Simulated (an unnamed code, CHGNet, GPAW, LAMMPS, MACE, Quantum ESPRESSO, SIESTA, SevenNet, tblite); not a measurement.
# Glassy 43SiO2-29B2O3-14K2O-14Al2O3 (mol %) (81 atoms) in GPAW, part 2 of 2

Aim: run glassy 43SiO2-29B2O3-14K2O-14Al2O3 (mol %) (81 atoms) in GPAW and see how near its forces come to a plane-wave reference.

Program: GPAW 26.7.0; the method stands at each step. Banners, paths, timers and routine set-up lines are dropped from the logs unmarked, and long logs keep their key lines alone; longer cuts are marked.

So far. Step 3 (PBE, grid h 0.2 Å): Against the first run (25 %), the force difference from the reference is 9.0 % (18 SCF steps against 10). Step 4 (PBE, LCAO dzp, h 0.18 Å, other mixer settings): Against the first run (25 %), the force difference from the reference is 25 %: another solver or mixer reaches the same state.

## Step 5: PBE, LCAO dzp, h 0.15 Å

Method: Kohn-Sham DFT, PBE, PAW, atomic orbitals (dzp).

The input, run.py:

```python
import numpy as np
from ase.io import read
from gpaw import GPAW, FermiDirac
from ase.parallel import parprint as print

atoms = read("structure.xyz")
atoms.calc = GPAW(
    mode="lcao",
    basis="dzp",
    h=0.15,
    xc="PBE",
    kpts={"size": (1, 1, 1), "gamma": True},
    occupations=FermiDirac(0.05),
    maxiter=200,
    symmetry={"point_group": False},
    txt="gpaw.txt",
)
energy = atoms.get_potential_energy(force_consistent=True)
forces = atoms.get_forces()
print(f"energy {energy:.6f} eV")
print("forces (eV/A)")
for i, (a, f) in enumerate(zip(atoms, forces)):
    print(f"{i:4d} {a.symbol:2s} {f[0]:10.5f} {f[1]:10.5f} {f[2]:10.5f}")
print(f"Fermi level {atoms.calc.get_fermi_level():.4f} eV")
for k in range(len(atoms.calc.get_ibz_k_points())):
    for s in range(atoms.calc.get_number_of_spins()):
        e = atoms.calc.get_eigenvalues(kpt=k, spin=s)
        n = np.searchsorted(e, atoms.calc.get_fermi_level())
        print(f"k {k} spin {s} levels about the Fermi level:", np.round(e[max(n - 6, 0):n], 4).tolist(), "|", np.round(e[n:n + 6], 4).tolist())
```

The input, structure.xyz:

```xyz
81
Lattice="10.27958 0.00000 0.00000 0.00000 10.27958 0.00000 0.00000 0.00000 10.27958" Properties=species:S:1:pos:R:3 pbc="T T T"
[... 81 atom lines left out: the same atoms as in the first run ...]
```

Command:

```sh
> OMP_NUM_THREADS=1 mpirun -np 2 gpaw python run.py > output.txt
```

The log of the run:

```text
energy -564.991761 eV
forces (eV/A)
   0 Si    0.11532   -0.44801   -0.85520
   1 Si   -0.64098    0.14092    0.08545
   2 Si   -0.50814   -1.41033    0.85634
   3 Si   -2.15798   -1.55682    1.43518
   4 Si   -1.84359    0.50776   -1.51858
   5 Si    0.44007    1.78822   -1.09952
[...]
78 O     1.47320    0.85060    0.00906
  79 O    -0.15526   -0.95347   -2.63077
  80 O     0.59654   -1.02351   -0.90329
Fermi level 4.0907 eV
k 0 spin 0 levels about the Fermi level: [2.2076, 2.3306, 2.4519, 2.4912, 2.7134, 2.8202] | [5.5296, 6.5712, 6.8507, 7.4068, 7.464, 7.6924]
```

gpaw.txt:

```text
Input parameters:
  mode=LCAO(),
  basis={'default': 'dzp'},
  h=0.15,
  kpts=MonkhorstPack(size=(1, 1, 1), gamma=True),
  maxiter=200,
  occupations=Occupations(name='fermi-dirac', width=0.05, fixmagmom=False),
[... lines left out ...]
  Fermi-Dirac:
[... lines left out ...]
convergence criteria:
- Maximum [total energy] change in last 3 cyles: 0.0005 eV / valence electron
[... lines left out ...]
Converged in 10 steps
[... lines left out ...]
  Free energy:    -564.991761
[... lines left out ...]
Fermi level: 4.091
[... lines left out ...]
|        ... |               |           |
|        208 |         1.996 |     2.000 |
|        209 |         2.118 |     2.000 |
[...]
|        223 |         7.868 |     0.000 |
|        ... |               |           |
|        263 |        11.306 |     0.000 |
Gap: 2.709 eV
Transition (v -> c):
  (s=0, k=0, n=215, [0.00, 0.00, 0.00]) -> (s=0, k=0, n=216, [0.00, 0.00, 0.00])
No difference between direct/indirect transitions
```

Hardware: 2 MPI ranks of Arm Neoverse V1, shared host.

Numbers from this run, and their distance from the reference:

| Quantity | Value |
| --- | --- |
| r.m.s. force component | 1.217 eV/Å |
| r.m.s. difference of force components | 264.9 meV/Å |
| longest difference of force vectors | 856.7 meV/Å |
| force difference over r.m.s. force | 24.22 % |
| slope of forces against the reference's | 1.089 |
| correlation of force components | 0.9793 |
| gap (highest filled to lowest empty level) | 2.709 eV |
| gap difference | -0.1362 eV |
| energy less the same-level run's | -59.99 meV/atom |
| r.m.s. force difference from the same-level run | 29.84 meV/Å |

Against the first run (25 %), the force difference from the reference is 24 %: the change moves forces by 30 meV/Å r.m.s., so most of the difference comes from elsewhere.

## Step 6: A run with a doubtful setting

run.py, as its differences from that of step 5:

```diff
@@ -3,3 +3,2 @@
 from gpaw import GPAW, FermiDirac
-from ase.parallel import parprint as print
 
@@ -9,7 +8,7 @@
     basis="dzp",
-    h=0.15,
-    xc="PBE",
+    h=0.18,
+    xc="PBE96",
     kpts={"size": (1, 1, 1), "gamma": True},
     occupations=FermiDirac(0.05),
-    maxiter=200,
+    maxiter=60,
     symmetry={"point_group": False},
```

structure.xyz is that of step 5.

Command:

```sh
> OMP_NUM_THREADS=1 python run.py > output.txt
```

The log of the run:

```text
ValueError: not enough values to unpack (expected 2, got 1)
NameError: Unknown functional: PBE96.
```

gpaw.txt:

```text
Input parameters:
  mode=LCAO(),
  basis={'default': 'dzp'},
  h=0.18,
  kpts=MonkhorstPack(size=(1, 1, 1), gamma=True),
  maxiter=60,
  occupations=Occupations(name='fermi-dirac', width=0.05, fixmagmom=False),
  symmetry=Symmetry(point_group=False),
  xc=XC(name='PBE96')
```

The program stopped at the start. The fault in the input: an unknown functional (functional PBE96).

## Step 7: The ladder

Differences are against the plane-wave reference, forces as r.m.s. over components; share is that over the reference's r.m.s. force, slope the least-squares factor from reference forces to these. Total energies of different programs have different zeros and aren't compared.

| run | Δ force, r.m.s. (meV/Å) | share (%) | slope | Δ gap (eV) | cores |
| --- | --- | --- | --- | --- | --- |
| reference | - | - | - | - | 4 |
| GPAW PBE, LCAO dzp, h 0.18 Å | 269 | 24.6 | 1.089 | -0.140 | 1 |
| GPAW PBE, grid h 0.2 Å | 98.1 | 8.97 | 1.032 | 0.0152 | 2 |
| GPAW PBE, LCAO dzp, h 0.18 Å, other mixer settings | 269 | 24.6 | 1.089 | -0.140 | 2 |
| GPAW PBE, LCAO dzp, h 0.15 Å | 265 | 24.2 | 1.089 | -0.136 | 2 |

Within one program, basis, potentials and functional, energies share a zero. Each run against its twin at the usual cutoff or grid and solver:

| run | twin | Δ energy (meV/atom) | Δ force, r.m.s. (meV/Å) |
| --- | --- | --- | --- |
| GPAW PBE, LCAO dzp, h 0.18 Å, other mixer settings | LCAO dzp, h 0.18 Å | 0 | 2.08 |
| GPAW PBE, LCAO dzp, h 0.15 Å | LCAO dzp, h 0.18 Å | -60.0 | 29.8 |

## Step 8: Summary of results

```yaml
nearest_in_forces: GPAW PBE, grid h 0.2 Å, 9.0 %
```

PBE on plane waves or a grid with other potentials, cutoffs or grids differs from the reference by 9.0 % (GPAW PBE, grid h 0.2 Å) of the r.m.s. force; potentials, valence shells or grid differ, and the table alone doesn't part them. The PBE runs in local orbitals differ by 24 % (GPAW PBE, LCAO dzp, h 0.15 Å) to 25 % (GPAW PBE, LCAO dzp, h 0.18 Å, other mixer settings); basis, grid and potentials can all enter. At the same functional, gaps differ from the reference's 2.85 eV by between -0.14 and +0.02 eV. The quench rate of 10 K/ps is many orders above laboratory rates, so the cell is likely richer in defects and strain than a real sample. The network of bonds at the start is that of the classical potential that made the cell, and needn't be the one that DFT or experiment would give. The reference's stress is far from hydrostatic: its diagonal is 2.4, 0.3, -0.8 GPa, compression counted positive. The electronic-structure runs sample only Γ, in a cell whose shortest periodic width is 10 Å.

[Also dropped from logs without a mark: logging warnings of Python, and SIESTA's first energy breakdown and zero terms.]

[Logs are printed without paths, hosts, clocks, repeated set-up lines and the standing remarks that a program may print on its own settings, such as how far it seeks lower states.]

[Hosts, paths, dates, database ids (printed as entryN), source tags and the programs' standing remarks are cut or masked in the printed files.]

[This study's Quantum ESPRESSO runs used version 7.5.]
